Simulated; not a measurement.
# The H-GeGe-H chair bilayer (AA) between two gates

How do the bands of the H-GeGe-H chair bilayer (AA) follow a displacement field between two gates?

Method: plane-wave DFT, PBE-D3(BJ), built-in PAW.

### 1. The structure

The cell holds 8 atoms: 4 H and 4 Ge. Cell: a = 3.960 Å, b = 3.960 Å, c = 50.840 Å, α = 90.0°, β = 90.0°, γ = 120.0°. Regions: layer 1: H-GeGe-H chair, 4 atoms (2 H and 2 Ge); layer 2: H-GeGe-H chair, 4 atoms (2 H and 2 Ge). Vacuum lies along c.

### 2. Relaxing the slab

The starting cell is a guess, so the in-plane lattice and the atoms are relaxed first, with the slab cut off from its images along the normal.

Contents of input.yaml:

```yaml
crystal:
  lattice:
    - [3.96, 0.0, 0.0]
    - [-1.98, 3.429460599, 0.0]
    - [0.0, 0.0, 50.8399999975]
  atoms:
    - { symbol: H, position: [0.6666666667, 0.3333333333, 0.4022423289] }
    - { symbol: Ge, position: [0.6666666667, 0.3333333333, 0.4319433517] }
    - { symbol: Ge, position: [0.3333333333, 0.6666666667, 0.4476789929] }
    - { symbol: H, position: [0.3333333333, 0.6666666667, 0.4773800157] }
    - { symbol: H, position: [0.6666666667, 0.3333333333, 0.5226199843] }
    - { symbol: Ge, position: [0.6666666667, 0.3333333333, 0.5523210071] }
    - { symbol: Ge, position: [0.3333333333, 0.6666666667, 0.5680566483] }
    - { symbol: H, position: [0.3333333333, 0.6666666667, 0.5977576711] }
  periodic: [true, true, false]
kpoints:
  mp_grid: { grid: [12, 12, 1] }
hamiltonian:
  xc: pbe
  dispersion: d3bj
scf:
  occupations: { method: fermi_dirac, width: 0.05 }
  convergence: { dr2_threshold: 1.0e-09 }
relax:
  f_tol: 0.004
  max_steps: 90
  cell: {}
output:
  write_potential: true
  write_density: true
  volumetric_format: npy
```

Command:

```
$ dft run input.yaml --threads 4 --pin off --max-ram 8192MiB --backend cpu --events-out ev --progress --plain --runs-dir out
```

Numbers of over 12 decimals in the logs are rounded to 6 here.

The log of the run:

```text
Warning: relax.cell: scf.convergence.dr2_threshold = 1e-9 eV is looser than the 2.01205421742e-10 eV advised for a relaxation that steers and ends on the stress (1e-10 eV for each atom of the cell: 8, times the square of relax.cell.stress_2d_tol = 0.05 N/m over 19.9 Å (the atoms' height at the walk's start and 5 Å past either face), 2.508e-2 GPa, over a crystal's default 0.05). What an SCF threshold leaves in a stress goes as its square root, and in the free energy as the threshold itself, and one threshold admits the most on a small cell: [figures from the program's tests cut] Set scf.convergence.dr2_threshold to 2.01205421742e-10 eV or tighter. [rest of the remark cut]
Engine: dft, x86_64-unknown-linux-gnu
Pseudopotentials: kind: paw
Pseudopotential: H, paw, valence charge 1, recommended cutoff 420 eV (normal), H.paw
Pseudopotential: Ge, paw, valence charge 14, recommended cutoff 420 eV (normal), Ge.paw
Functional definition: PBE
  parameter kappa = 0.804
  parameter beta = 0.066725
  exchange = pbe_x(kappa = kappa, mu = beta*pi^2/3)
  correlation = pbe_c(beta = beta)
Crystal: 8 atoms, lattice volume = 690.441 Å³
Basis set: ecut = 420 eV, 13669 PW (Γ), exchange–correlation on 54×54×720 points (8 copies of the dense FFT grid, shifted against one another)
Bands: 38, of which v1, the nominal top of the filled ones, is band 30 counted from 1 (29 counted from 0)
Symmetry: 12 space group operations
Space group: P-3m1 (ITA 164), of the structure as read, at distance tolerance 8.8e-5 Å
k-points: 19 of 144
Non-local potential: H, projectors of the file, l = 0: 2, l = 1: 1
Non-local potential: Ge, projectors of the file, l = 0: 2, l = 1: 2, l = 2: 3, l = 3: 1
PAW form: soft (Blöchl's): semilocal exchange-correlation on the pseudo side does not see the compensation charge
PAW one-centre angular grid: H, 110 points (default); XC on 64 Gauss nodes
PAW one-centre angular grid: Ge, 590 points (default); XC on 64 Gauss nodes
Initial density: superposition of atomic densities (neutral atoms: chi_scale 0, normalization atom), corrected by the library's trained network
Initial wavefunctions: pseudopotential atomic-orbital guess
Functional: x = pbe(κ = 0.804, μ = 0.219515), c = pbe(β = 0.066725)
SCF iter   1: F=—  HF=-17243.287164 eV  |F-HF|=—  |Δ(HF+E_count)|=         —  Δρ=6.69e-4  dr2=8.00e-3  ethr=1.77e-3  ⟨swp⟩=10.7  Hψ=3820  notcnv=0  defer=5
preconditioner: auto → Resta (q_TF=auto, 1.816 Å⁻¹)  ε∞=1.5  [insulator: Δε(μ)=1.391 eV  Ē_g=9.389 eV  σ=0.050 eV  W_gap=1.00  n_scr=28 (ndim 8)  ℏωp=6.3 eV  f_vac=0.777  D(μ)=0.00/eV (n_scr^D=0)  ε∞_Penn≈1.5  vacuum switching on, ρ_ref=6.4e-3 e/Å³]
SCF iter   2: F=—  HF=-17243.284101 eV  |F-HF|=—  |Δ(HF+E_count)|=   3.06e-3  Δρ=4.55e-4  dr2=3.00e-3  ethr=1.33e-5  ⟨swp⟩=3.1  Hψ=1740  notcnv=0  defer=46
SCF iter   3: F=—  HF=-17243.284343 eV  |F-HF|=—  |Δ(HF+E_count)|=   2.42e-4  Δρ=1.68e-4  dr2=7.63e-4  ethr=5.00e-6  ⟨swp⟩=2.2  Hψ=1293  notcnv=0  defer=46
SCF iter   4: F=—  HF=-17243.285067 eV  |F-HF|=—  |Δ(HF+E_count)|=   7.24e-4  Δρ=1.28e-4  dr2=1.84e-4  ethr=1.27e-6  ⟨swp⟩=2.7  Hψ=1301  notcnv=0  defer=46
SCF iter   5: F=—  HF=-17243.285205 eV  |F-HF|=—  |Δ(HF+E_count)|=   1.38e-4  Δρ=6.41e-5  dr2=2.32e-5  ethr=3.07e-7  ⟨swp⟩=3.2  Hψ=1367  notcnv=0  defer=46
SCF iter   6: F=—  HF=-17243.285141 eV  |F-HF|=—  |Δ(HF+E_count)|=   6.43e-5  Δρ=1.36e-5  dr2=1.02e-6  ethr=3.87e-8  ⟨swp⟩=2.2  Hψ=1269  notcnv=0  defer=46
SCF iter   7: F=—  HF=-17243.285158 eV  |F-HF|=—  |Δ(HF+E_count)|=   1.75e-5  Δρ=3.90e-6  dr2=6.73e-8  ethr=1.71e-9  ⟨swp⟩=2.9  Hψ=1402  notcnv=0  defer=45
SCF iter   8: F=—  HF=-17243.285159 eV  |F-HF|=—  |Δ(HF+E_count)|=   4.70e-7  Δρ=1.26e-6  dr2=7.68e-9  ethr=1.12e-10  ⟨swp⟩=2.9  Hψ=1346  notcnv=0  defer=45
SCF iter   9: F=-17243.285159 eV  HF=-17243.285159 eV  |F-HF|=5.32e-9  |Δ(HF+E_count)|=   1.26e-7  Δρ=2.77e-7  dr2=3.68e-10  ethr=1.67e-12  ⟨swp⟩=7.9  Hψ=5041  notcnv=0
SCF 1 converged in 9 iterations: F = -17243.285159 eV  dr2 = 3.68e-10
  greatest PAW one-centre occupation: 0.998 electrons in one spin orbital (limit 2), on the Ge atom at site 5 (counted from 0), in its partial waves of l = 2
relax step   1: F+E_penalty+E_count = -17243.28515909 eV  Δ(F+E_penalty+E_count) = +0.000e0 eV  max|allowed force component| = 7.476e-1 eV/Å  Δτ_max = 0.0000 Å  P = +2.136 N/m  Ω = 690.441 Å³  fix = [c, alpha, beta]  reactions: c +0.000 N/m  (9 SCF iters, accepted)
Crystal: 8 atoms, lattice volume = 711.550 Å³
Basis set: ecut = 420 eV, 13981 PW (Γ), exchange–correlation on 54×54×720 points (8 copies of the dense FFT grid, shifted against one another)
Initial density: handed on by an earlier stage of this run
Initial wavefunctions: those handed on with the density
iter 1 solved again at ethr=6.30e-4 eV; its pass at ethr=3.10e-3 eV (dr2=3.78e-1 eV) is discarded
SCF iter   1: F=—  HF=-17243.432007 eV  |F-HF|=—  |Δ(HF+E_count)|=         —  Δρ=9.25e-3  dr2=3.94e-1  ethr=6.30e-4  ⟨swp⟩=2.1  Hψ=4063  notcnv=0
preconditioner: auto → Resta (q_TF=auto, 1.807 Å⁻¹)  ε∞=1.4  [insulator: Δε(μ)=1.112 eV  Ē_g=9.285 eV  σ=0.050 eV  W_gap=1.00  n_scr=34 (ndim 8)  ℏωp=6.2 eV  f_vac=0.787  D(μ)=0.00/eV (n_scr^D=0)  ε∞_Penn≈1.4  vacuum switching on, ρ_ref=6.3e-3 e/Å³]
SCF iter   2: F=—  HF=-17243.395255 eV  |F-HF|=—  |Δ(HF+E_count)|=   3.68e-2  Δρ=3.73e-3  dr2=1.09e-1  ethr=6.30e-4  ⟨swp⟩=4.5  Hψ=1307  notcnv=0  defer=2
SCF iter   3: F=—  HF=-17243.387856 eV  |F-HF|=—  |Δ(HF+E_count)|=   7.40e-3  Δρ=2.56e-3  dr2=6.08e-2  ethr=1.82e-4  ⟨swp⟩=4.5  Hψ=1588  notcnv=0  defer=15
SCF iter   4: F=—  HF=-17243.379703 eV  |F-HF|=—  |Δ(HF+E_count)|=   8.15e-3  Δρ=2.48e-4  dr2=4.37e-4  ethr=1.01e-4  ⟨swp⟩=3.4  Hψ=1143  notcnv=0  defer=29
SCF iter   5: F=—  HF=-17243.379580 eV  |F-HF|=—  |Δ(HF+E_count)|=   1.23e-4  Δρ=8.63e-5  dr2=6.47e-5  ethr=7.29e-7  ⟨swp⟩=3.0  Hψ=1363  notcnv=0  defer=29
SCF iter   6: F=—  HF=-17243.379505 eV  |F-HF|=—  |Δ(HF+E_count)|=   7.53e-5  Δρ=2.91e-5  dr2=5.14e-6  ethr=1.08e-7  ⟨swp⟩=2.6  Hψ=1291  notcnv=0  defer=29
SCF iter   7: F=—  HF=-17243.379523 eV  |F-HF|=—  |Δ(HF+E_count)|=   1.86e-5  Δρ=6.72e-6  dr2=1.93e-7  ethr=8.56e-9  ⟨swp⟩=2.9  Hψ=1066  notcnv=0  defer=29
SCF iter   8: F=—  HF=-17243.379523 eV  |F-HF|=—  |Δ(HF+E_count)|=   1.44e-7  Δρ=1.44e-6  dr2=1.10e-8  ethr=3.21e-10  ⟨swp⟩=2.7  Hψ=1389  notcnv=0  defer=29
SCF iter   9: F=—  HF=-17243.379523 eV  |F-HF|=—  |Δ(HF+E_count)|=   6.02e-8  Δρ=4.69e-7  dr2=2.33e-9  ethr=1.67e-12  ⟨swp⟩=10.2  Hψ=4700  notcnv=0
[...]
relax step  11: F+E_penalty+E_count = -17243.43874482 eV  Δ(F+E_penalty+E_count) = -1.885e-5 eV  max|allowed force component| = 3.385e-5 eV/Å  Δτ_max = 0.0002 Å  P = -0.001 N/m  Ω = 720.688 Å³  energy of the carried Pulay correction = -2.948e-3 eV  fix = [c, alpha, beta]  reactions: c -0.000 N/m  (5 SCF iters, accepted)
Basis set: ecut = 420 eV, 14089 PW (Γ), exchange–correlation on 60×60×720 points (8 copies of the dense FFT grid, shifted against one another)
Initial wavefunctions: pseudopotential atomic-orbital guess (no wavefunctions were taken with the density)
iter 1 solved again at ethr=5.91e-7 eV; its pass at ethr=3.10e-3 eV (dr2=3.55e-4 eV) is discarded
SCF iter   1: F=—  HF=-17243.382380 eV  |F-HF|=—  |Δ(HF+E_count)|=         —  Δρ=4.93e-4  dr2=6.65e-5  ethr=5.91e-7  ⟨swp⟩=4.2  Hψ=6045  notcnv=0
preconditioner: auto → Resta (q_TF=auto, 1.803 Å⁻¹)  ε∞=1.5  [insulator: Δε(μ)=0.973 eV  Ē_g=9.216 eV  σ=0.050 eV  W_gap=1.00  n_scr=46 (ndim 8)  ℏωp=6.2 eV  f_vac=0.797  D(μ)=0.00/eV (n_scr^D=0)  ε∞_Penn≈1.5  vacuum switching on, ρ_ref=6.2e-3 e/Å³]
SCF iter   2: F=—  HF=-17243.420588 eV  |F-HF|=—  |Δ(HF+E_count)|=   3.82e-2  Δρ=2.47e-4  dr2=2.95e-5  ethr=1.11e-7  ⟨swp⟩=2.9  Hψ=1147  notcnv=0
SCF iter   3: F=—  HF=-17243.434622 eV  |F-HF|=—  |Δ(HF+E_count)|=   1.40e-2  Δρ=1.27e-4  dr2=1.02e-5  ethr=4.92e-8  ⟨swp⟩=2.9  Hψ=1123  notcnv=0
SCF iter   4: F=—  HF=-17243.440154 eV  |F-HF|=—  |Δ(HF+E_count)|=   5.53e-3  Δρ=5.37e-5  dr2=1.66e-6  ethr=1.70e-8  ⟨swp⟩=3.1  Hψ=1113  notcnv=0  defer=4
SCF iter   5: F=—  HF=-17243.441699 eV  |F-HF|=—  |Δ(HF+E_count)|=   1.54e-3  Δρ=1.67e-5  dr2=2.43e-7  ethr=2.77e-9  ⟨swp⟩=2.9  Hψ=1037  notcnv=0  defer=10
SCF iter   6: F=—  HF=-17243.441959 eV  |F-HF|=—  |Δ(HF+E_count)|=   2.61e-4  Δρ=2.97e-6  dr2=7.96e-9  ethr=4.05e-10  ⟨swp⟩=3.7  Hψ=1380  notcnv=0  defer=12
SCF iter   7: F=—  HF=-17243.441979 eV  |F-HF|=—  |Δ(HF+E_count)|=   1.95e-5  Δρ=4.61e-7  dr2=1.21e-9  ethr=1.33e-11  ⟨swp⟩=3.9  Hψ=1396  notcnv=0  defer=13
iter 8 met the thresholds in force, and the SCF goes on: an eigenvalue changes by 1.08 meV, over its tolerance of 1.06 meV (output.eigenvalues, Limitations)
SCF iter   8: F=-17243.441980 eV  HF=-17243.441980 eV  |F-HF|=3.82e-8  |Δ(HF+E_count)|=   9.47e-7  Δρ=1.36e-7  dr2=1.51e-10  ethr=1.67e-12  ⟨swp⟩=18.5  Hψ=5090  notcnv=0
iter 9 met the thresholds in force, and the SCF goes on: an eigenvalue changes by 1.20 meV, over its tolerance of 1.01 meV (output.eigenvalues, Limitations)
SCF iter   9: F=-17243.441980 eV  HF=-17243.441980 eV  |F-HF|=7.48e-9  |Δ(HF+E_count)|=   3.09e-8  Δρ=2.70e-8  dr2=1.02e-11  ethr=1.00e-12  ⟨swp⟩=6.0  Hψ=3833  notcnv=0
Mixer restart at iter 9: flushing history
SCF iter  10: F=-17243.441980 eV  HF=-17243.441980 eV  |F-HF|=1.06e-10  |Δ(HF+E_count)|=   7.17e-9  Δρ=3.51e-8  dr2=5.15e-11  ethr=1.00e-12  ⟨swp⟩=6.8  Hψ=3629  notcnv=0
SCF 12 converged in 10 iterations: F = -17243.441980 eV  dr2 = 5.15e-11
relax step  12: F+E_penalty+E_count = -17243.44197967 eV  Δ(F+E_penalty+E_count) = -3.235e-3 eV  max|allowed force component| = 7.698e-4 eV/Å  Δτ_max = 0.0000 Å  P = +0.020 N/m  Ω = 720.688 Å³  fix = [c, alpha, beta]  reactions: c +0.000 N/m  stress off target by 1.98e-2 N/m on what of the cell is left free  SCF on the basis re-selected at this cell (its energy is not comparable with the rows above)  (10 SCF iters)
basis re-selected at this cell: Δ(F+E_penalty+E_count) = -3.235e-3 eV, ΔP = +0.021 N/m vs the last step (what re-selecting the basis moved, of the pressure what is left beyond the Pulay correction that the steps carried, after the strain that the cell walked since its last selection, with what the two solves' SCF thresholds leave and, on support functions, any second-order correction that the steps lacked; it is no measure of the basis error at this ecutwfc). The dense FFT grid was sized anew with the basis: this SCF ran on 30×30×360 points, the steps before it on 27×27×360, so part of this shift can come from that change (see relax.cell in the input reference). [rest of the remark cut]
WARN: The output density's exchange-correlation potential varies sharply where the density is thin. Do not read a vacuum level from v_tot or v_xc, or from such a field of the output density. On a cell that repeats whose density bears no net charge and no dipole along the vacuum's axis use v_es (v_loc + v_h of the components); under efield.dipole_correction with no amplitude use v_es + v_field, which holds any externa [...]
SCF converged after 10 iterations
an eigenvalue changed by more than its tolerance at an iteration that met the thresholds in force, so the SCF went on 2 times, its first undamped step at iteration 9: the last check found none over its tolerance
Free energy (F): -17243.441980 eV
Harris-Foulkes:  -17243.441980 eV  (|F-HF|=1.06e-10)
Internal energy: -17243.441978 eV  (E = F + TS)
E sigma→0 (E₀):  -17243.441979 eV
Entropy (-TS):   -0.000002 eV (-0.000 meV/atom)
Fermi energy:    -4.377685 eV
--- Per-component energies (eV) ---
  E_band       = -1346.881424
  E_kinetic    = 497.270452
  E_local      = -236436.395476  (includes V_loc(G=0)·N_el)
  E_nonlocal   = 1683.413947
  E_hartree    = 117235.591991
  E_xc         = -336.142824
  E_vxc        = -302.026736  (∫ρ·V_xc dr)
  E_paw        = -8084.835115  (= ΣΔE_a)
  E_vpaw       = -1260.325157  (= ΣTr[D̂ρ^β])
  E_aug_tail   = -0.003768  (compensation charges beyond the density's cutoff)
  E_ewald      = 108198.521273
  E_disp       = -0.862459  (pairwise vdW)
  E_smearing   = -0.000002  (= −TS)
  E_closure    = 0.000000  (closes the sum)
  Σ components = -17243.441980   (vs F -17243.441980, Δ=0.00e0)
--- Forces (eV/Å), atoms counted from 1 ---
  atom   1  H     -0.00000000     0.00000000     0.00069365
  atom   2  Ge     0.00000000    -0.00000000    -0.00053784
  atom   3  Ge     0.00000000     0.00000000     0.00049835
  atom   4  H      0.00000000    -0.00000000    -0.00076981
  atom   5  H     -0.00000000     0.00000000     0.00076981
  atom   6  Ge     0.00000000    -0.00000000    -0.00049835
  atom   7  Ge     0.00000000     0.00000000     0.00053784
  atom   8  H     -0.00000000    -0.00000000    -0.00069365
  max |Σ_I F_I| component: 3.69e-17 eV/Å
--- 2D stress c σ (N/m, compression-positive) ---
        0.019818      -0.000000      -0.000000
       -0.000000       0.019818      -0.000000
       -0.000000      -0.000000       0.000000
  P = ½ c Tr σ = 0.0198 N/m
--- Band table (eV; the first three rows and the last of 19) ---
  k-point 0: bands = [... 26 lower, -4.9470, -4.9470, -4.8943, -4.8943, -3.9166, -3.6355, -1.0494, -0.7900, ... 4 higher]
  k-point 1: bands = [... 26 lower, -5.8250, -5.6827, -5.1054, -5.0507, -3.0632, -2.9325, -1.1330, -0.9637, ... 4 higher]
  k-point 2: bands = [... 26 lower, -6.9634, -6.5639, -5.4684, -5.4102, -2.5344, -2.3908, -1.0732, -0.7363, ... 4 higher]
  k-point 18: bands = [... 26 lower, -8.2128, -8.1248, -7.7247, -7.7247, -1.1158, -0.9118, -0.9118, -0.0580, ... 4 higher]
  the weakly bound empty levels are not read free of the cell's end (no_gap_told)
--- Relaxed structure (11 steps of the walk, 10 accepted, 1 SCFs on fresh bases) ---
  F+E_penalty+E_count = -17243.44197967 eV   max|allowed force component| = 7.698e-4 eV/Å   (the final SCF, on the basis selected at the relaxed cell)
  cell:  # Å, volume = 720.6883 Å³
    - [4.045811, 0.0, 0]
    - [-2.022906, 3.503775, 0]
    - [0, 0, 50.8399999975]
  atoms:
    - { symbol: H, position: [0.666667, 0.333333, 0.414490] }
    - { symbol: Ge, position: [0.666667, 0.333333, 0.444990] }
    - { symbol: Ge, position: [0.333333, 0.666667, 0.459467] }
    - { symbol: H, position: [0.333333, 0.666667, 0.489895] }
    - { symbol: H, position: [0.666667, 0.333333, 0.510105] }
    - { symbol: Ge, position: [0.666667, 0.333333, 0.540533] }
    - { symbol: Ge, position: [0.333333, 0.666667, 0.555010] }
    - { symbol: H, position: [0.333333, 0.666667, 0.585510] }
```

It took 80 s on 4 threads of Intel Xeon Platinum 8488C (Sapphire Rapids), shared host; peak memory 1.5 GiB; 5.2 min of CPU time.

Step by step:

| step | energy less that of the first step (eV) | largest force component (eV/Å) | volume (Å³) |
| --- | --- | --- | --- |
| 1 | 0.0000 | 0.7476 | 690.44 |
| 2 | -0.0944 | 0.2133 | 711.55 |
| 3 | -0.1218 | 0.0938 | 723.04 |
| 4 | -0.1435 | 0.1016 | 725.18 |
| 5 | -0.1519 | 0.0550 | 722.05 |
| 6 | -0.1507 | 0.1422 | 714.92 |
| 7 | -0.1532 | 0.0082 | 721.23 |
| 8 | -0.1535 | 0.0175 | 719.21 |
| 9 | -0.1536 | 0.0090 | 720.66 |
| 10 | -0.1536 | 0.0049 | 720.85 |
| 11 | -0.1536 | 0.0000 | 720.69 |
| 12* | -0.1568 | 0.0008 | 720.69 |

Relaxation steps marked * repeat the geometry before them on a plane-wave basis chosen anew for their cell, so energy and pressure can jump there. Relaxation step 6 was tried and not accepted.

Forces are held to the 12 operations that the run works with; a distortion that breaks them can't arise in this run.

| cell as run | before | after | change |
| --- | --- | --- | --- |
| a (Å) | 3.960 | 4.046 | +2.2 % |
| b (Å) | 3.960 | 4.046 | +2.2 % |

The atoms that moved most (Å, along periodic axes as changes of fractional coordinates times the final cell, across vacuum about the mean position):

| atom | dx | dy | dz | length |
| --- | --- | --- | --- | --- |
| Ge2 | 0.000 | 0.000 | 0.663 | 0.663 |
| Ge7 | 0.000 | 0.000 | -0.663 | 0.663 |
| H4 | 0.000 | 0.000 | 0.636 | 0.636 |
| H5 | 0.000 | 0.000 | -0.636 | 0.636 |
| H1 | 0.000 | 0.000 | 0.623 | 0.623 |
| H8 | 0.000 | 0.000 | -0.623 | 0.623 |
| Ge6 | 0.000 | 0.000 | -0.599 | 0.599 |
| Ge3 | 0.000 | 0.000 | 0.599 | 0.599 |

The lattice constant a goes from 3.960 to 4.046 Å.

(Part 1 of 3 ends here.)

[Logs are printed without paths, hosts, clocks, repeated set-up lines and the standing remarks that a program may print on its own settings, such as how far it seeks lower states.]

[Hosts, paths, dates, database ids (printed as entryN), source tags and the programs' standing remarks are cut or masked in the printed files.]

[Maps of the electrostatic potential energy from the program leave out the sawtooth potential of an applied field or a dipole correction, so their vacuum need not be flat; planar profiles and work functions include it.]
